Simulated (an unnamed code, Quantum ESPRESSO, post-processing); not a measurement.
# Charging Ta(110), 4 layers, one monolayer of H on top sites, part 4 of 5

Aim: potential against charge for Ta(110), 4 layers, one monolayer of H on top sites facing a metal electrode, and the capacitance that follows.

Quantum ESPRESSO 7.5; plane-wave DFT, PBE, GBRV ultrasoft pseudopotentials; geometry by the unnamed code with PAW datasets.

So far. Step 7 (Ground state: charge 0.0232 e): The electrode's potential over the Fermi level goes from 8.184 to 9.750 eV, the far face's from 4.848 to 4.847 eV.

**8. SCF with pw.x: charge 0.0465 e**

Input file q5.in:

```
&control
  prefix = 'q5'
  outdir = './out'
  pseudo_dir = './pseudo'
  calculation = 'scf'
  tprnfor = .true.
/
&system
  ibrav = 0
  nat = 5
  ntyp = 2
  ecutwfc = 40
  ecutrho = 200
  occupations = 'smearing'
  smearing = 'mv'
  degauss = 0.02
  assume_isolated = 'esm'
  esm_bc = 'bc3'
  tot_charge = 0.0465
/
&electrons
  conv_thr = 1e-08
  mixing_beta = 0.4
  electron_maxstep = 120
  mixing_mode = 'local-TF'
  startingpot = 'file'
/
ATOMIC_SPECIES
  Ta  180.9479  ta_pbe_v1.uspp.F.UPF
  H   1.0080  h_pbe_v1.4.uspp.F.UPF
CELL_PARAMETERS angstrom
  2.34052344570000 -1.65500000000000 0.00000000000000
  2.34052344570000 1.65500000000000 0.00000000000000
  0.00000000000000 0.00000000000000 25.02157033720000
ATOMIC_POSITIONS crystal
  Ta  0.000000000000 0.000000000000 -0.098121822047
  Ta  0.500000000000 0.500000000000 -0.004581592047
  Ta  0.000000000000 0.000000000000 0.088165028457
  Ta  0.500000000000 0.500000000000 0.185523600113
  H   0.500000000000 0.500000000000 0.257584235726
K_POINTS automatic
  10 10 1 0 0 0
```

On the command line:

```
cp -r out/q4.save out/q5.save
OMP_NUM_THREADS=1 mpirun -n 2 pw.x -nk 2 -in q5.in > q5.out
```

Log:

```text
[banner, memory and clock lines left out]
Program PWSCF v.7.5 starts
[...]
Message from routine setup:
[...]
number of electrons       =        52.95
     number of Kohn-Sham states=           32
     kinetic-energy cutoff     =      40.0000  Ry
     charge density cutoff     =     200.0000  Ry
[...]
number of k points=    31  Marzari-Vanderbilt smearing, width (Ry)=  0.0200
[...]
Dense  grid:    62397 G-vectors     FFT dimensions: (  25,  25, 216)
[...]
The initial density is read from file :
[...]
negative rho (up, down):  3.907E-01 0.000E+00
     Starting wfcs are   53 randomized atomic wfcs
[...]
negative rho (up, down):  3.920E-01 0.000E+00
[...]
estimated scf accuracy    <      10.30516105 Ry
[...]
negative rho (up, down):  3.924E-01 0.000E+00
[...]
estimated scf accuracy    <       0.40750876 Ry
[...]
negative rho (up, down):  3.923E-01 0.000E+00
[...]
estimated scf accuracy    <       0.02317539 Ry
[...]
negative rho (up, down):  3.918E-01 0.000E+00
[...]
estimated scf accuracy    <       0.03262282 Ry
[...]
negative rho (up, down):  3.908E-01 0.000E+00
[...]
estimated scf accuracy    <       0.00587353 Ry
[...]
negative rho (up, down):  3.907E-01 0.000E+00
[...]
estimated scf accuracy    <       0.00666351 Ry
[...]
negative rho (up, down):  3.901E-01 0.000E+00
[...]
estimated scf accuracy    <       0.00781404 Ry
[...]
negative rho (up, down):  3.901E-01 0.000E+00
[...]
estimated scf accuracy    <       0.00242924 Ry
[...]
negative rho (up, down):  3.902E-01 0.000E+00
[...]
estimated scf accuracy    <       0.00205104 Ry
[...]
negative rho (up, down):  3.903E-01 0.000E+00
[...]
estimated scf accuracy    <       0.00048350 Ry
[...]
negative rho (up, down):  3.902E-01 0.000E+00
[...]
estimated scf accuracy    <       0.00038068 Ry
[...]
negative rho (up, down):  3.902E-01 0.000E+00
[...]
estimated scf accuracy    <       0.00013344 Ry
[...]
negative rho (up, down):  3.902E-01 0.000E+00
[...]
estimated scf accuracy    <       0.00017157 Ry
[...]
negative rho (up, down):  3.904E-01 0.000E+00
[...]
estimated scf accuracy    <       0.00019792 Ry
[...]
negative rho (up, down):  3.905E-01 0.000E+00
[...]
estimated scf accuracy    <       0.00000361 Ry
[...]
negative rho (up, down):  3.906E-01 0.000E+00
[...]
estimated scf accuracy    <       0.00001078 Ry
[...]
negative rho (up, down):  3.906E-01 0.000E+00
[...]
estimated scf accuracy    <       0.00000505 Ry
[...]
negative rho (up, down):  3.905E-01 0.000E+00
[...]
estimated scf accuracy    <       0.00001068 Ry
[...]
negative rho (up, down):  3.905E-01 0.000E+00
[...]
estimated scf accuracy    <       0.00000810 Ry
[...]
negative rho (up, down):  3.905E-01 0.000E+00
[...]
estimated scf accuracy    <       0.00001244 Ry
[...]
negative rho (up, down):  3.906E-01 0.000E+00
[...]
estimated scf accuracy    <       0.00000813 Ry
[...]
negative rho (up, down):  3.906E-01 0.000E+00
[...]
estimated scf accuracy    <       0.00000310 Ry
[...]
negative rho (up, down):  3.907E-01 0.000E+00
[...]
estimated scf accuracy    <       0.00000260 Ry
[...]
negative rho (up, down):  3.908E-01 0.000E+00
[...]
estimated scf accuracy    <       0.00000049 Ry
[...]
negative rho (up, down):  3.908E-01 0.000E+00
[...]
estimated scf accuracy    <       0.00000024 Ry
[...]
negative rho (up, down):  3.908E-01 0.000E+00
[...]
estimated scf accuracy    <       0.00000009 Ry
[...]
negative rho (up, down):  3.908E-01 0.000E+00
[...]
estimated scf accuracy    <       0.00000008 Ry
[...]
negative rho (up, down):  3.908E-01 0.000E+00
[...]
estimated scf accuracy    <       0.00000002 Ry
[...]
negative rho (up, down):  3.908E-01 0.000E+00
[...]
the Fermi energy is   -12.9042 ev
!    total energy              =    -568.44844966 Ry
     estimated scf accuracy    <          6.6E-09 Ry
     smearing contrib. (-TS)   =       0.00227096 Ry
     internal energy E=F+TS    =    -568.45072062 Ry
[...]
one-electron contribution =  -47070.02933134 Ry
     hartree contribution      =   23500.31009953 Ry
     xc contribution           =    -169.38758047 Ry
     ewald contribution        =   23170.65609167 Ry
     convergence has been achieved in  29 iterations
     negative rho (up, down):  3.908E-01 0.000E+00
[...]
Total force =     0.020201     Total SCF correction =     0.000758
[...]
```

Read from the output:

| Property | Result |
| --- | --- |
| Fermi energy | -12.90 eV |
| vacuum line at the lower end of the cell, over the Fermi level | 4.857 eV |
| slope of the potential above | 1.087 eV/Å |
| vacuum line at the upper end of the cell, over the Fermi level | 12.91 eV |

The electrode's potential over the Fermi level goes from 9.750 to 12.906 eV, the far face's from 4.847 to 4.857 eV.

Gauss's law asks for a slope of 180.95 q/A = 1.086 eV/Å in the gap; the run gives 1.087.

Each curve counts from the Fermi level of its own run.

The potential energy (potential at -0.0232 e) oscillates, so the rows of the table below give means over windows of 2.44 Å about each position, cut where the curve ends. Its maxima inside the range that stand out by 2 % of the span (Å: eV): -1.3: -1.27, 1.0: -1.38, 3.5: -0.775, 7.5: 6.01. Its minima: -2.7: -7.93, -0.1: -7.70, 2.3: -7.73, 4.9: -8.09.

The runs together. Potential energy against z; means over each step:

```csv
z (Å),potential at -0.0232 e (eV),potential at -0.0116 e (eV),potential at 0 e (eV),potential at 0.0116 e (eV),potential at 0.0232 e (eV),potential at 0.0465 e (eV)
-11.29,4.85,4.85,4.85,4.85,4.85,4.86
-8.85,4.85,4.85,4.85,4.85,4.85,4.86
-6.41,4.83,4.83,4.82,4.83,4.82,4.83
-3.97,0.611,0.612,0.609,0.609,0.607,0.616
-1.53,-5.49,-5.49,-5.50,-5.50,-5.50,-5.49
0.91,-5.49,-5.49,-5.50,-5.49,-5.49,-5.49
3.35,-5.17,-5.17,-5.18,-5.18,-5.18,-5.18
5.79,-1.13,-1.10,-1.07,-1.05,-1.02,-0.965
8.23,5.70,6.10,6.50,6.91,7.32,8.16
10.67,4.52,5.57,6.62,7.69,8.75,10.9
```

**9. Potential against charge, and the capacitance**

Numbers from this step:

* mean capacitance (straight-line fit): 1.536 μF/cm²
* effective gap ε₀/C: 5.766 Å

Table of electrode's potential less the Fermi level by charge of the slab:

```
charge of the slab (1e13 e/cm²)  electrode's potential less the Fermi level (eV)
                          -2.99                                             3.52
                          -1.50                                             5.07
                           0.00                                             6.62
                           1.50                                             8.18
                           2.99                                             9.75
                           6.00                                             12.9
```

The differential capacitance by charge of the slab:

```
charge of the slab (1e13 e/cm²)  differential capacitance (μF/cm²)
                          -2.25                               1.55
                          -0.75                               1.54
                           0.75                               1.54
                           2.25                               1.53
                           4.50                               1.53
```

**10. SCF with pw.x: constant Fermi level -4.5 eV**

GC-SCF turns the question round: the Fermi level is set (gcscf_mu, against the electrode) and the charge is found.

mu0.in is the input of step 8 with these lines changed:

```diff
@@ -1,3 +1,3 @@
 &control
-  prefix = 'q5'
+  prefix = 'mu0'
   outdir = './out'
@@ -18,10 +18,14 @@
   esm_bc = 'bc3'
-  tot_charge = 0.0465
+  lgcscf = .true.
+  gcscf_mu = -4.5
+  gcscf_conv_thr = 0.001
 /
 &electrons
-  conv_thr = 1e-08
-  mixing_beta = 0.4
-  electron_maxstep = 120
-  mixing_mode = 'local-TF'
-  startingpot = 'file'
+  conv_thr = 1e-09
+  mixing_beta = 0.2
+  electron_maxstep = 160
+  mixing_mode = 'TF'
+  diagonalization = 'rmm-davidson'
+  diago_rmm_conv = .false.
+  diago_full_acc = .true.
 /
```

On the command line:

```
OMP_NUM_THREADS=1 mpirun -n 2 pw.x -nk 2 -in mu0.in > mu0.out
```

Log:

```text
[banner, memory and clock lines left out]
Program PWSCF v.7.5 starts
[citation notice left out]

[...]
Message from routine iosys:
[...]
Message from routine setup:
[...]
bravais-lattice index     =            0
     lattice parameter (alat)  =       5.4170  a.u.
     unit-cell volume          =    1308.1338 (a.u.)^3
     number of atoms/cell      =            5
     number of atomic types    =            2
     number of electrons       =        53.00
     number of Kohn-Sham states=           32
     kinetic-energy cutoff     =      40.0000  Ry
     charge density cutoff     =     200.0000  Ry
     scf convergence threshold =      1.0E-09
     mixing beta               =       0.2000
     number of iterations used =            8  TF        mixing
     Exchange-correlation=  SLA  PW   PBX  PBC
                           (   1   4   3   4   0   0   0)

     Effective Screening Medium Method
     Boundary Conditions: Vacuum-Slab-Metal
     total charge in unit cell        =   0.0000
     grid points for fit at edges     =        4

     >>>>> Grand-Canonical SCF is activated <<<<<
     Initial Total Charge  =     0.000000 e
     Target Fermi Energy   =    -4.500000 eV
     Thr. of Fermi Energy  =     0.001000 eV
     Wave-shift of Kerker  =     0.400000 bohr^-1
     Wave-shift of Hartree =     1.500000 bohr^-1
     Mixing Rate of Fermi  =     0.050000

[...]
PseudoPot. # 1 for Ta read from file:
     ./pseudo/ta_pbe_v1.uspp.F.UPF
     Pseudo is Ultrasoft + core correction, Zval = 13.0
     Generated by new atomic code, or converted to UPF format
     Using radial grid of  921 points,  7 beta functions with:
                l(1) =   0
                l(2) =   0
                l(3) =   1
                l(4) =   1
                l(5) =   2
                l(6) =   2
                l(7) =   3
     Q(r) pseudized with  6 coefficients,  rinner =    1.300   1.300   1.300
                                                       1.300   1.300   1.300
                                                       1.300

     PseudoPot. # 2 for H  read from file:
     ./pseudo/h_pbe_v1.4.uspp.F.UPF
     Pseudo is Ultrasoft, Zval =  1.0
     Generated by new atomic code, or converted to UPF format
     Using radial grid of  615 points,  2 beta functions with:
                l(1) =   0
                l(2) =   0
     Q(r) pseudized with  8 coefficients,  rinner =    0.700

     atomic species   valence    mass     pseudopotential
     Ta               13.00   180.94790     Ta( 1.00)
     H                 1.00     1.00800     H ( 1.00)

      4 Sym. Ops. (no inversion) found

[...]
number of k points=    31  Marzari-Vanderbilt smearing, width (Ry)=  0.0200
[...]
Dense  grid:    62397 G-vectors     FFT dimensions: (  25,  25, 216)

     Smooth grid:    44595 G-vectors     FFT dimensions: (  24,  24, 192)

     Initial potential from superposition of free atoms

     starting charge      52.9955, renormalised to      53.0000

     negative rho (up, down):  3.755E-01 0.000E+00
     Starting wfcs are   53 randomized atomic wfcs

     Self-consistent Calculation

     iteration #  1     ecut=    40.00 Ry     beta= 0.20
     Davidson diagonalization with overlap
     ethr =  1.00E-05,  avg # of iterations = 22.4

     negative rho (up, down):  3.775E-01 0.000E+00

     total energy              =    -568.51686431 Ry
     estimated scf accuracy    <       0.17362492 Ry

     total charge of GC-SCF    =      -0.01106842 e
     the Fermi energy          =      -7.40978640 eV
                        (error :       2.90978640 eV)

     iteration #  2     ecut=    40.00 Ry     beta= 0.20
[...]
negative rho (up, down):  3.788E-01 0.000E+00

[...]
total energy              =    -568.49711028 Ry
     estimated scf accuracy    <       0.08079281 Ry

     total charge of GC-SCF    =      -0.01661951 e
     the Fermi energy          =      -5.61484265 eV
                        (error :       1.11484265 eV)

     iteration #  3     ecut=    40.00 Ry     beta= 0.20
     RMM-DIIS diagonalization
     c_bands:  1 eigenvalues not converged
     c_bands:  2 eigenvalues not converged
     c_bands:  2 eigenvalues not converged
     c_bands:  2 eigenvalues not converged
     c_bands:  1 eigenvalues not converged
     c_bands:  2 eigenvalues not converged
     c_bands:  2 eigenvalues not converged
     c_bands:  1 eigenvalues not converged
[...]
negative rho (up, down):  3.798E-01 0.000E+00

[...]
total energy              =    -568.43755238 Ry
     estimated scf accuracy    <       0.08530426 Ry

     total charge of GC-SCF    =      -0.01644566 e
     the Fermi energy          =      -4.10724841 eV
                        (error :       0.39275159 eV)

     iteration #  4     ecut=    40.00 Ry     beta= 0.20
     RMM-DIIS diagonalization
     c_bands:  2 eigenvalues not converged
     c_bands:  2 eigenvalues not converged
     c_bands:  1 eigenvalues not converged
     c_bands:  1 eigenvalues not converged
     c_bands:  2 eigenvalues not converged
[...]
negative rho (up, down):  3.850E-01 0.000E+00

[...]
total energy              =    -568.48483583 Ry
     estimated scf accuracy    <       0.05833209 Ry

     total charge of GC-SCF    =      -0.02037532 e
     the Fermi energy          =      -5.03060799 eV
                        (error :       0.53060799 eV)

     iteration #  5     ecut=    40.00 Ry     beta= 0.20
[...]
negative rho (up, down):  3.860E-01 0.000E+00

[...]
total energy              =    -568.47508785 Ry
     estimated scf accuracy    <       0.02237222 Ry

     total charge of GC-SCF    =      -0.02064578 e
     the Fermi energy          =      -4.80723003 eV
                        (error :       0.30723003 eV)

     iteration #  6     ecut=    40.00 Ry     beta= 0.20
     RMM-DIIS diagonalization
     c_bands:  1 eigenvalues not converged
[...]
negative rho (up, down):  3.877E-01 0.000E+00

[...]
total energy              =    -568.48202952 Ry
     estimated scf accuracy    <       0.00301327 Ry

     total charge of GC-SCF    =      -0.01893642 e
     the Fermi energy          =      -4.42488998 eV
                        (error :       0.07511002 eV)

[...]
iteration # 29     ecut=    40.00 Ry     beta= 0.20
     RMM-DIIS diagonalization
     c_bands:  1 eigenvalues not converged
[...]
negative rho (up, down):  3.908E-01 0.000E+00

[...]
total energy              =    -568.48291505 Ry
     estimated scf accuracy    <          3.4E-09 Ry

     total charge of GC-SCF    =      -0.01589353 e
     the Fermi energy          =      -4.50003945 eV
                        (error :       0.00003945 eV)

     iteration # 30     ecut=    40.00 Ry     beta= 0.20
[...]
c_bands:  1 eigenvalues not converged
     c_bands:  1 eigenvalues not converged
[...]
negative rho (up, down):  3.908E-01 0.000E+00

[...]
total energy              =    -568.48292606 Ry
     estimated scf accuracy    <          2.0E-09 Ry

     total charge of GC-SCF    =      -0.01588894 e
     the Fermi energy          =      -4.49994529 eV
                        (error :       0.00005471 eV)

     iteration # 31     ecut=    40.00 Ry     beta= 0.20
     RMM-DIIS diagonalization
     c_bands:  1 eigenvalues not converged
[...]
negative rho (up, down):  3.908E-01 0.000E+00

[...]
total energy              =    -568.48294671 Ry
     estimated scf accuracy    <          1.2E-09 Ry

     total charge of GC-SCF    =      -0.01588431 e
     the Fermi energy          =      -4.49987785 eV
                        (error :       0.00012215 eV)

     iteration # 32     ecut=    40.00 Ry     beta= 0.20
     RMM-DIIS diagonalization
     c_bands:  1 eigenvalues not converged
     c_bands:  1 eigenvalues not converged
[...]
negative rho (up, down):  3.908E-01 0.000E+00

[...]
End of self-consistent calculation

          k = 0.0000 0.0000 0.0000 (  5657 PWs)   bands (ev):

   -72.0814 -71.9889 -71.7455 -71.6736 -38.8601 -38.6363 -38.3027 -38.2013
   -38.1818 -37.9807 -37.9561 -37.9399 -37.8727 -37.7380 -37.6936 -37.6864
   -11.9977 -10.9130  -9.6248  -8.9491  -7.6626  -5.9095  -5.4589  -4.8741
    -4.8244  -4.4676  -4.1455  -3.9772  -3.5625  -3.3196  -1.9538  -1.3163

          k = 0.0612 0.0866 0.0000 (  5639 PWs)   bands (ev):

   -72.0760 -71.9835 -71.7391 -71.6696 -38.8380 -38.6272 -38.3361 -38.2442
   -38.2022 -38.0246 -38.0053 -37.9874 -37.8524 -37.7938 -37.7313 -37.7125
   -11.6829 -10.6220  -9.3212  -8.6218  -7.5353  -5.8587  -5.4252  -4.9223
    -4.8333  -4.7034  -4.2381  -3.9420  -3.8836  -3.3005  -1.9073  -1.4996

[...]
the Fermi energy is    -4.5000 ev

!    total energy              =    -568.48304269 Ry
     estimated scf accuracy    <          8.2E-10 Ry

!    total charge of GC-SCF    =      -0.01588731 e
     smearing contrib. (-TS)   =       0.00229326 Ry
     internal energy E=F+TS    =    -568.48533595 Ry

     The total energy is F=E-TS. E is the sum of the following terms:
     one-electron contribution =  -47102.77497688 Ry
     hartree contribution      =   23533.05198639 Ry
     xc contribution           =    -169.42369176 Ry
     ewald contribution        =   23170.65609167 Ry
     pot.stat. contrib. (-muN) =       0.00525463 Ry

     convergence has been achieved in  32 iterations

     negative rho (up, down):  3.908E-01 0.000E+00

     Forces acting on atoms (cartesian axes, Ry/au):

     atom    1 type  1   force =     0.00000000    0.00000000    0.01455493
     atom    2 type  1   force =     0.00000000    0.00000000   -0.01392817
     atom    3 type  1   force =     0.00000000    0.00000000   -0.00070811
     atom    4 type  1   force =     0.00000000    0.00000000   -0.00075615
     atom    5 type  2   force =     0.00000000    0.00000000    0.00057592

     Total force =     0.020180     Total SCF correction =     0.001744

[...]
```

Read from the output:

- Fermi energy: -4.5 eV
- charge found by GC-SCF: -0.01589 e
- vacuum line at the lower end of the cell, over the Fermi level: 4.869 eV
- slope of the potential above: -0.3715 eV/Å
- vacuum line at the upper end of the cell, over the Fermi level: 4.499 eV

The potential energy, planar mean oscillates, so the rows of the table below give means over windows of 2.44 Å about each position, cut where the curve ends. Its maxima inside the range that stand out by 2 % of the span (Å: eV): -1.3: -1.25, 1.0: -1.37, 3.5: -0.767, 7.7: 6.17. Its minima: -2.7: -7.91, -0.1: -7.68, 2.3: -7.72, 4.9: -8.08.

Electrostatic potential energy of an electron; zero at the Fermi level. The potential energy, planar mean by z; means over each step:

```
 z (Å)  potential energy, planar mean (eV)
-11.29                                4.87
 -8.85                                4.87
 -6.41                                4.85
 -3.97                               0.630
 -1.53                               -5.48
  0.91                               -5.48
  3.35                               -5.17
  5.79                               -1.10
  8.23                                5.96
 10.67                                5.18
```

Gauss's law asks for a slope of 180.95 q/A = -0.371 eV/Å in the gap; the run gives -0.372.

[end of part 4 of 5]

[Logs are printed without paths, hosts, clocks, repeated set-up lines and the standing remarks that a program may print on its own settings, such as how far it seeks lower states.]

[Hosts, paths, dates, database ids (printed as entryN), source tags and the programs' standing remarks are cut or masked in the printed files.]

[Maps of the electrostatic potential energy from the unnamed code leave out the sawtooth potential of an applied field or a dipole correction, so their vacuum need not be flat; planar profiles and work functions include it.]
